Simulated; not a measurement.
## The 1T-HfTe2 monolayer under a gate

Aim: charge, voltage and capacitance of the 1T-HfTe2 monolayer in a field-effect set-up.

Calculated with an electronic-structure code; plane-wave DFT, PBE-D3(BJ), built-in PAW.

**1. The structure**

The cell holds 3 atoms: 2 Te and 1 Hf. Its edges and angles: a = 3.970 Å, b = 3.970 Å, c = 38.593 Å, α = 90.0°, β = 90.0°, γ = 120.0°. Vacuum lies along c.

**2. Relaxation**

The starting cell is a guess, so the in-plane lattice and the atoms are relaxed first, with the slab cut off from its images along the normal.

The input, input.yaml:

```yaml
crystal:
  lattice:
    - [3.97, 0.0, 0.0]
    - [-1.985, 3.438120853, 0.0]
    - [0.0, 0.0, 38.5931473298]
  atoms:
    - { symbol: Te, position: [0.6666666667, 0.3333333333, 0.4508572429] }
    - { symbol: Hf, position: [0.0, 0.0, 0.5] }
    - { symbol: Te, position: [0.3333333333, 0.6666666667, 0.5491427571] }
  periodic: [true, true, false]
kpoints:
  mp_grid: { grid: [12, 12, 1] }
hamiltonian:
  xc: pbe
  dispersion: d3bj
scf:
  occupations: { method: fermi_dirac, width: 0.05 }
  convergence: { dr2_threshold: 1.0e-09 }
relax:
  f_tol: 0.004
  max_steps: 90
  cell: {}
output:
  write_potential: true
  write_density: true
  volumetric_format: npy
```

Command:

```console
> dft run input.yaml --threads 4 --pin off --max-ram 16384MiB --backend cpu --events-out ev --progress --plain --runs-dir out
```

Numbers of over 12 decimals in the logs are rounded to 6 here.

Log:

```text
Warning: relax.cell: scf.convergence.dr2_threshold = 1e-9 eV is looser than the 1.57686496665e-10 eV advised for a relaxation that steers and ends on the stress (1e-10 eV for each atom of the cell: 3, times the square of relax.cell.stress_2d_tol = 0.05 N/m over 13.8 Å (the atoms' height at the walk's start and 5 Å past either face), 3.625e-2 GPa, over a crystal's default 0.05). What an SCF threshold leaves in a stress goes as its square root, and in the free energy as the threshold itself, and one threshold admits the most on a small cell: [figures from the program's tests cut] Set scf.convergence.dr2_threshold to 1.57686496665e-10 eV or tighter. [rest of the remark cut]
Engine: dft, aarch64-unknown-linux-gnu
Pseudopotentials: kind: paw
Pseudopotential: Te, paw, valence charge 16, recommended cutoff 420 eV (normal), Te.paw
Pseudopotential: Hf, paw, valence charge 26, recommended cutoff 420 eV (normal), Hf.paw
Functional definition: PBE
  parameter kappa = 0.804
  parameter beta = 0.066725
  exchange = pbe_x(kappa = kappa, mu = beta*pi^2/3)
  correlation = pbe_c(beta = beta)
Crystal: 3 atoms, lattice volume = 526.771 Å³
Basis set: ecut = 420 eV, 10413 PW (Γ), exchange–correlation on 54×54×540 points (8 copies of the dense FFT grid, shifted against one another)
Bands: 35, of which v1, the nominal top of the filled ones, is band 29 counted from 1 (28 counted from 0)
Symmetry: 12 space group operations
Space group: P-3m1 (ITA 164), of the structure as read, at distance tolerance 8.1e-5 Å
k-points: 19 of 144
Non-local potential: Te, projectors of the file, l = 0: 2, l = 1: 2, l = 2: 2, l = 3: 2
Non-local potential: Hf, projectors of the file, l = 0: 3, l = 1: 2, l = 2: 2, l = 3: 3
PAW form: soft (Blöchl's): semilocal exchange-correlation on the pseudo side does not see the compensation charge
PAW one-centre angular grid: Te, 590 points (default); XC on 64 Gauss nodes
PAW one-centre angular grid: Hf, 590 points (default); XC on 64 Gauss nodes
Initial density: superposition of atomic densities (neutral atoms: chi_scale 0, normalization atom), corrected by the library's trained network
Initial wavefunctions: pseudopotential atomic-orbital guess
Functional: x = pbe(κ = 0.804, μ = 0.219515), c = pbe(β = 0.066725)
SCF iter   1: F=—  HF=-29684.474458 eV  |F-HF|=—  |Δ(HF+E_count)|=         —  Δρ=8.02e-4  dr2=1.40e-2  ethr=1.77e-3  ⟨swp⟩=14.2  Hψ=3948  notcnv=0  defer=4
preconditioner: auto → LDOS  [insulator: Δε(μ)=0.117 eV  Ē_g=11.196 eV  σ=0.050 eV  W_gap=0.50  n_scr=52 (ndim 8)  ℏωp=8.9 eV  f_vac=0.798  D(μ)=0.87/eV (n_scr^D=6)  ε∞_Penn≈1.6  β→1.0]
SCF iter   2: F=—  HF=-29684.480090 eV  |F-HF|=—  |Δ(HF+E_count)|=   5.63e-3  Δρ=1.13e-3  dr2=4.75e-2  ethr=2.42e-5  ⟨swp⟩=3.9  Hψ=1802  notcnv=0  defer=16
SCF iter   3: F=—  HF=-29684.472840 eV  |F-HF|=—  |Δ(HF+E_count)|=   7.25e-3  Δρ=1.58e-4  dr2=4.20e-4  ethr=2.42e-5  ⟨swp⟩=3.0  Hψ=1409  notcnv=0  defer=16
SCF iter   4: F=—  HF=-29684.472790 eV  |F-HF|=—  |Δ(HF+E_count)|=   5.03e-5  Δρ=4.62e-5  dr2=1.97e-5  ethr=7.24e-7  ⟨swp⟩=3.8  Hψ=1388  notcnv=0  defer=16
SCF iter   5: F=—  HF=-29684.472796 eV  |F-HF|=—  |Δ(HF+E_count)|=   6.58e-6  Δρ=1.91e-5  dr2=2.59e-6  ethr=3.39e-8  ⟨swp⟩=3.0  Hψ=1485  notcnv=0  defer=16
SCF iter   6: F=—  HF=-29684.472814 eV  |F-HF|=—  |Δ(HF+E_count)|=   1.84e-5  Δρ=5.15e-6  dr2=2.91e-7  ethr=4.46e-9  ⟨swp⟩=2.5  Hψ=1266  notcnv=0  defer=16
SCF iter   7: F=—  HF=-29684.472815 eV  |F-HF|=—  |Δ(HF+E_count)|=   1.18e-7  Δρ=1.81e-6  dr2=3.09e-8  ethr=5.01e-10  ⟨swp⟩=2.9  Hψ=1568  notcnv=0  defer=16
SCF iter   8: F=-29684.472815 eV  HF=-29684.472815 eV  |F-HF|=1.71e-8  |Δ(HF+E_count)|=   1.17e-7  Δρ=3.33e-7  dr2=2.97e-10  ethr=1.72e-12  ⟨swp⟩=11.7  Hψ=5809  notcnv=0
SCF 1 converged in 8 iterations: F = -29684.472815 eV  dr2 = 2.97e-10
  greatest PAW one-centre occupation: 0.998 electrons in one spin orbital (limit 2), on the Hf atom at site 1 (counted from 0), in its partial waves of l = 3
relax step   1: F+E_penalty+E_count = -29684.47281474 eV  Δ(F+E_penalty+E_count) = +0.000e0 eV  max|allowed force component| = 1.095e0 eV/Å  Δτ_max = 0.0000 Å  P = -2.978 N/m  Ω = 526.771 Å³  fix = [c, alpha, beta]  reactions: c +0.000 N/m  (8 SCF iters, accepted)
Crystal: 3 atoms, lattice volume = 521.403 Å³
Basis set: ecut = 420 eV, 10329 PW (Γ), exchange–correlation on 54×54×540 points (8 copies of the dense FFT grid, shifted against one another)
Initial density: handed on by an earlier stage of this run
Initial wavefunctions: those handed on with the density
iter 1 solved again at ethr=4.35e-4 eV; its pass at ethr=3.10e-3 eV (dr2=2.52e-1 eV) is discarded
SCF iter   1: F=—  HF=-29684.617192 eV  |F-HF|=—  |Δ(HF+E_count)|=         —  Δρ=4.03e-3  dr2=2.55e-1  ethr=4.35e-4  ⟨swp⟩=2.2  Hψ=4492  notcnv=0
preconditioner: auto → LDOS  [metal: Δε(μ)=0.049 eV  Ē_g=11.503 eV  σ=0.050 eV  W_gap=0.23  n_scr=52 (ndim 8)  ℏωp=8.9 eV  f_vac=0.809  D(μ)=1.05/eV (n_scr^D=6)  β→1.0]
SCF iter   2: F=—  HF=-29684.612248 eV  |F-HF|=—  |Δ(HF+E_count)|=   4.94e-3  Δρ=2.78e-3  dr2=2.22e-1  ethr=4.35e-4  ⟨swp⟩=5.1  Hψ=1320  notcnv=0  defer=2
SCF iter   3: F=—  HF=-29684.577304 eV  |F-HF|=—  |Δ(HF+E_count)|=   3.49e-2  Δρ=6.27e-4  dr2=6.91e-3  ethr=3.83e-4  ⟨swp⟩=4.3  Hψ=1288  notcnv=0  defer=4
SCF iter   4: F=—  HF=-29684.575685 eV  |F-HF|=—  |Δ(HF+E_count)|=   1.62e-3  Δρ=1.44e-4  dr2=7.64e-5  ethr=1.19e-5  ⟨swp⟩=3.5  Hψ=1491  notcnv=0  defer=6
SCF iter   5: F=—  HF=-29684.575779 eV  |F-HF|=—  |Δ(HF+E_count)|=   9.45e-5  Δρ=5.25e-5  dr2=1.32e-5  ethr=1.32e-7  ⟨swp⟩=3.1  Hψ=1498  notcnv=0  defer=6
SCF iter   6: F=—  HF=-29684.575780 eV  |F-HF|=—  |Δ(HF+E_count)|=   1.12e-6  Δρ=1.90e-5  dr2=9.63e-7  ethr=2.27e-8  ⟨swp⟩=3.0  Hψ=1488  notcnv=0  defer=6
SCF iter   7: F=—  HF=-29684.575801 eV  |F-HF|=—  |Δ(HF+E_count)|=   2.10e-5  Δρ=5.98e-6  dr2=8.78e-8  ethr=1.66e-9  ⟨swp⟩=3.0  Hψ=1299  notcnv=0  defer=6
SCF iter   8: F=—  HF=-29684.575802 eV  |F-HF|=—  |Δ(HF+E_count)|=   6.84e-7  Δρ=1.27e-6  dr2=6.17e-9  ethr=1.51e-10  ⟨swp⟩=2.8  Hψ=1278  notcnv=0  defer=6
SCF iter   9: F=-29684.575802 eV  HF=-29684.575802 eV  |F-HF|=4.53e-9  |Δ(HF+E_count)|=   5.03e-8  Δρ=1.79e-7  dr2=8.16e-11  ethr=1.72e-12  ⟨swp⟩=12.3  Hψ=5054  notcnv=0
SCF 2 converged in 9 iterations: F = -29684.575802 eV  dr2 = 8.16e-11
  greatest PAW one-centre occupation: 0.998 electrons in one spin orbital (limit 2), on the Hf atom at site 1 (counted from 0), in its partial waves of l = 0
relax step   2: F+E_penalty+E_count = -29684.57580203 eV  Δ(F+E_penalty+E_count) = -1.030e-1 eV  max|allowed force component| = 7.060e-1 eV/Å  Δτ_max = 0.1986 Å  P = +1.133 N/m  Ω = 521.403 Å³  energy of the carried Pulay correction = +1.595e-4 eV  fix = [c, alpha, beta]  reactions: c +0.000 N/m  (9 SCF iters, accepted)
Crystal: 3 atoms, lattice volume = 518.813 Å³
Basis set: ecut = 420 eV, 10257 PW (Γ), exchange–correlation on 54×54×540 points (8 copies of the dense FFT grid, shifted against one another)
iter 1 solved again at ethr=7.74e-5 eV; its pass at ethr=3.10e-3 eV (dr2=4.49e-2 eV) is discarded
SCF iter   1: F=—  HF=-29684.634552 eV  |F-HF|=—  |Δ(HF+E_count)|=         —  Δρ=1.59e-3  dr2=3.28e-2  ethr=7.74e-5  ⟨swp⟩=2.7  Hψ=3808  notcnv=0
preconditioner: auto → LDOS  [metal: Δε(μ)=0.032 eV  Ē_g=11.357 eV  σ=0.050 eV  W_gap=0.16  n_scr=52 (ndim 8)  ℏωp=8.9 eV  f_vac=0.802  D(μ)=1.09/eV (n_scr^D=6)  β→1.0]
SCF iter   2: F=—  HF=-29684.633762 eV  |F-HF|=—  |Δ(HF+E_count)|=   7.91e-4  Δρ=9.76e-4  dr2=2.98e-2  ethr=5.66e-5  ⟨swp⟩=4.0  Hψ=1117  notcnv=0
SCF iter   3: F=—  HF=-29684.629982 eV  |F-HF|=—  |Δ(HF+E_count)|=   3.78e-3  Δρ=2.95e-4  dr2=1.54e-3  ethr=5.14e-5  ⟨swp⟩=3.3  Hψ=1103  notcnv=0
SCF iter   4: F=—  HF=-29684.629706 eV  |F-HF|=—  |Δ(HF+E_count)|=   2.76e-4  Δρ=7.91e-5  dr2=3.53e-5  ethr=2.65e-6  ⟨swp⟩=3.6  Hψ=1466  notcnv=0
SCF iter   5: F=—  HF=-29684.629742 eV  |F-HF|=—  |Δ(HF+E_count)|=   3.56e-5  Δρ=2.55e-5  dr2=3.70e-6  ethr=6.08e-8  ⟨swp⟩=3.1  Hψ=1402  notcnv=0
SCF iter   6: F=—  HF=-29684.629761 eV  |F-HF|=—  |Δ(HF+E_count)|=   1.94e-5  Δρ=1.21e-5  dr2=4.46e-7  ethr=6.37e-9  ⟨swp⟩=3.1  Hψ=1482  notcnv=0
SCF iter   7: F=—  HF=-29684.629763 eV  |F-HF|=—  |Δ(HF+E_count)|=   1.73e-6  Δρ=3.13e-6  dr2=3.31e-8  ethr=7.69e-10  ⟨swp⟩=3.0  Hψ=1425  notcnv=0
SCF iter   8: F=—  HF=-29684.629763 eV  |F-HF|=—  |Δ(HF+E_count)|=   2.14e-7  Δρ=7.25e-7  dr2=2.13e-9  ethr=5.70e-11  ⟨swp⟩=3.6  Hψ=1503  notcnv=0
SCF iter   9: F=-29684.629763 eV  HF=-29684.629763 eV  |F-HF|=1.68e-9  |Δ(HF+E_count)|=   2.36e-8  Δρ=1.10e-7  dr2=3.76e-11  ethr=1.72e-12  ⟨swp⟩=11.7  Hψ=4848  notcnv=0
SCF 3 converged in 9 iterations: F = -29684.629763 eV  dr2 = 3.76e-11
relax step   3: F+E_penalty+E_count = -29684.62976298 eV  Δ(F+E_penalty+E_count) = -5.396e-2 eV  max|allowed force component| = 4.913e-2 eV/Å  Δτ_max = 0.0854 Å  P = -0.519 N/m  Ω = 518.813 Å³  energy of the carried Pulay correction = +2.370e-4 eV  fix = [c, alpha, beta]  reactions: c -0.000 N/m  (9 SCF iters, accepted)
[...]
relax step   4: F+E_penalty+E_count = -29684.63224897 eV  Δ(F+E_penalty+E_count) = -2.486e-3 eV  max|allowed force component| = 9.978e-3 eV/Å  Δτ_max = 0.0031 Å  P = -0.255 N/m  Ω = 514.753 Å³  energy of the carried Pulay correction = +3.593e-4 eV  fix = [c, alpha, beta]  reactions: c -0.000 N/m  (7 SCF iters, accepted)
[...]
relax step   5: F+E_penalty+E_count = -29684.63335183 eV  Δ(F+E_penalty+E_count) = -1.103e-3 eV  max|allowed force component| = 2.014e-3 eV/Å  Δτ_max = 0.0080 Å  P = +0.018 N/m  Ω = 509.592 Å³  energy of the carried Pulay correction = +5.162e-4 eV  fix = [c, alpha, beta]  reactions: c +0.000 N/m  (8 SCF iters, accepted)
Initial wavefunctions: pseudopotential atomic-orbital guess (no wavefunctions were taken with the density)
iter 1 solved again at ethr=1.80e-7 eV; its pass at ethr=3.10e-3 eV (dr2=1.05e-4 eV) is discarded
SCF iter   1: F=—  HF=-29684.632760 eV  |F-HF|=—  |Δ(HF+E_count)|=         —  Δρ=1.39e-5  dr2=1.38e-7  ethr=1.80e-7  ⟨swp⟩=6.8  Hψ=6761  notcnv=0
preconditioner: auto → LDOS  [metal: Δε(μ)=0.101 eV  Ē_g=11.386 eV  σ=0.050 eV  W_gap=0.45  n_scr=52 (ndim 8)  ℏωp=9.0 eV  f_vac=0.802  D(μ)=0.94/eV (n_scr^D=6)  β→1.0]
SCF iter   2: F=—  HF=-29684.632803 eV  |F-HF|=—  |Δ(HF+E_count)|=   4.27e-5  Δρ=1.21e-5  dr2=6.33e-7  ethr=2.38e-10  ⟨swp⟩=4.9  Hψ=2197  notcnv=0
SCF iter   3: F=—  HF=-29684.632801 eV  |F-HF|=—  |Δ(HF+E_count)|=   1.16e-6  Δρ=3.90e-6  dr2=1.38e-7  ethr=2.38e-10  ⟨swp⟩=3.4  Hψ=1545  notcnv=0
SCF iter   4: F=—  HF=-29684.632801 eV  |F-HF|=—  |Δ(HF+E_count)|=   5.85e-9  Δρ=6.83e-7  dr2=7.98e-9  ethr=2.37e-10  ⟨swp⟩=2.9  Hψ=1450  notcnv=0
SCF iter   5: F=-29684.632801 eV  HF=-29684.632801 eV  |F-HF|=1.68e-9  |Δ(HF+E_count)|=  9.93e-10  Δρ=1.69e-7  dr2=1.56e-10  ethr=1.72e-12  ⟨swp⟩=13.9  Hψ=6212  notcnv=0
SCF 6 converged in 5 iterations: F = -29684.632801 eV  dr2 = 1.56e-10
relax step   6: F+E_penalty+E_count = -29684.63280142 eV  Δ(F+E_penalty+E_count) = +5.504e-4 eV  max|allowed force component| = 2.142e-3 eV/Å  Δτ_max = 0.0000 Å  P = +0.019 N/m  Ω = 509.592 Å³  fix = [c, alpha, beta]  reactions: c +0.000 N/m  stress off target by 1.86e-2 N/m on what of the cell is left free  SCF on the basis re-selected at this cell (its energy is not comparable with the rows above)  (5 SCF iters)
basis re-selected at this cell: Δ(F+E_penalty+E_count) = +5.504e-4 eV, ΔP = +0.001 N/m vs the last step (what re-selecting the basis moved, of the pressure what is left beyond the Pulay correction that the steps carried, after the strain that the cell walked since its last selection, with what the two solves' SCF thresholds leave and, on support functions, any second-order correction that the steps lacked; it is no m [...]
SCF converged after 5 iterations
Free energy (F): -29684.632801 eV
Harris-Foulkes:  -29684.632801 eV  (|F-HF|=1.68e-9)
Internal energy: -29684.625467 eV  (E = F + TS)
E sigma→0 (E₀):  -29684.629134 eV
Entropy (-TS):   -0.007335 eV (-2.445 meV/atom)
Fermi energy:    -4.687090 eV
--- Per-component energies (eV) ---
  E_band       = -1567.534811
  E_kinetic    = 782.040311
  E_local      = -193201.636950  (includes V_loc(G=0)·N_el)
  E_nonlocal   = -1864.450175
  E_hartree    = 96262.521923
  E_xc         = -547.815660
  E_vxc        = -473.424178  (∫ρ·V_xc dr)
  E_paw        = -16251.669477  (= ΣΔE_a)
  E_vpaw       = 664.895262  (= ΣTr[D̂ρ^β])
  E_aug_tail   = -0.000393  (compensation charges beyond the density's cutoff)
  E_ewald      = 85137.297169
  E_disp       = -0.912215  (pairwise vdW)
  E_smearing   = -0.007335  (= −TS)
  E_closure    = 0.000000  (closes the sum)
  Σ components = -29684.632801   (vs F -29684.632801, Δ=0.00e0)
--- Forces (eV/Å), atoms counted from 1 ---
  atom   1  Te    -0.00000000    -0.00000000    -0.00214248
  atom   2  Hf     0.00000000    -0.00000000     0.00000000
  atom   3  Te    -0.00000000     0.00000000     0.00214248
  max |Σ_I F_I| component: 2.31e-18 eV/Å
--- 2D stress c σ (N/m, compression-positive) ---
        0.018639      -0.000000       0.000000
        0.000000       0.018639       0.000000
        0.000000       0.000000       0.000000
  P = ½ c Tr σ = 0.0186 N/m
--- Band table (eV; the first three rows and the last of 19) ---
  k-point 0: bands = [... 25 lower, -6.6263, -6.2433, -4.2094, -4.2094, -3.7560, -3.6969, -3.6969, -0.8720, ... 2 higher]
  k-point 1: bands = [... 25 lower, -6.6051, -5.9675, -5.0449, -4.6145, -3.7921, -3.2958, -3.2925, -1.0000, ... 2 higher]
  k-point 2: bands = [... 25 lower, -6.5669, -6.2696, -5.7713, -5.1108, -3.9964, -2.9388, -2.8269, -1.4445, ... 2 higher]
  k-point 18: bands = [... 25 lower, -8.3862, -7.2860, -6.9306, -6.9306, -3.0008, -2.6067, -2.6067, -0.7840, ... 2 higher]
  the weakly bound empty levels are not read free of the cell's end (no_gap_told)
--- Relaxed structure (5 steps of the walk, 5 accepted, 1 SCFs on fresh bases) ---
  F+E_penalty+E_count = -29684.63280142 eV   max|allowed force component| = 2.142e-3 eV/Å   (the final SCF, on the basis selected at the relaxed cell)
  cell:  # Å, volume = 509.5924 Å³
    - [3.904731, 0.0, 0]
    - [-1.952365, 3.381596, 0]
    - [0, 0, 38.5931473298]
  atoms:
    - { symbol: Te, position: [0.666667, 0.333333, 0.453503] }
    - { symbol: Hf, position: [0, 0, 0.500000] }
    - { symbol: Te, position: [0.333333, 0.666667, 0.546497] }
```

The job ended after 36 s (4 threads of Arm Neoverse V1, shared host; peak memory 1 GiB; 2.3 min of CPU time).

Relaxation path:

```tsv
step	energy less that of the first step (eV)	largest force component (eV/Å)	volume (Å³)
1	0.0000	1.0946	526.77
2	-0.1030	0.7060	521.40
3	-0.1569	0.0491	518.81
4	-0.1594	0.0100	514.75
5	-0.1605	0.0020	509.59
6*	-0.1600	0.0021	509.59
```

Relaxation steps marked * repeat the geometry before them on a plane-wave basis chosen anew for their cell, so energy and pressure can jump there.

Forces are held to the 12 operations that the run works with; a distortion that breaks them can't arise in this run.

```tsv
cell as run	before	after	change
a (Å)	3.970	3.905	-1.6 %
b (Å)	3.970	3.905	-1.6 %
```

The atoms that moved most (Å, along periodic axes as changes of fractional coordinates times the final cell, across vacuum about the mean position):

```tsv
atom	dx	dy	dz	length
Te1	0.000	0.000	0.102	0.102
Te3	0.000	0.000	-0.102	0.102
```

The relaxed structure:

```cif
data_structure
_symmetry_space_group_name_H-M 'P 1'
_symmetry_Int_Tables_number 1
_cell_length_a 3.9047
_cell_length_b 3.9047
_cell_length_c 38.5931
_cell_angle_alpha 90.000
_cell_angle_beta 90.000
_cell_angle_gamma 120.000
_cell_volume 509.59
loop_
_atom_site_label
_atom_site_type_symbol
_atom_site_fract_x
_atom_site_fract_y
_atom_site_fract_z
_atom_site_occupancy
Te1 Te 0.66667 0.33333 0.45350 1
Hf2 Hf 0.00000 0.00000 0.50000 1
Te3 Te 0.33333 0.66667 0.54650 1
```

Numbers from this step:

| Item | Value |
| --- | --- |
| energy at zero smearing | -29684.6291 eV |

The lattice constant a goes from 3.970 to 3.905 Å.

[end of part 1 of 3]

[Logs are printed without paths, hosts, clocks, repeated set-up lines and the standing remarks that a program may print on its own settings, such as how far it seeks lower states.]

[Hosts, paths, dates, database ids (printed as entryN), source tags and the programs' standing remarks are cut or masked in the printed files.]

[Maps of the electrostatic potential energy from the program leave out the sawtooth potential of an applied field or a dipole correction, so their vacuum need not be flat; planar profiles and work functions include it.]
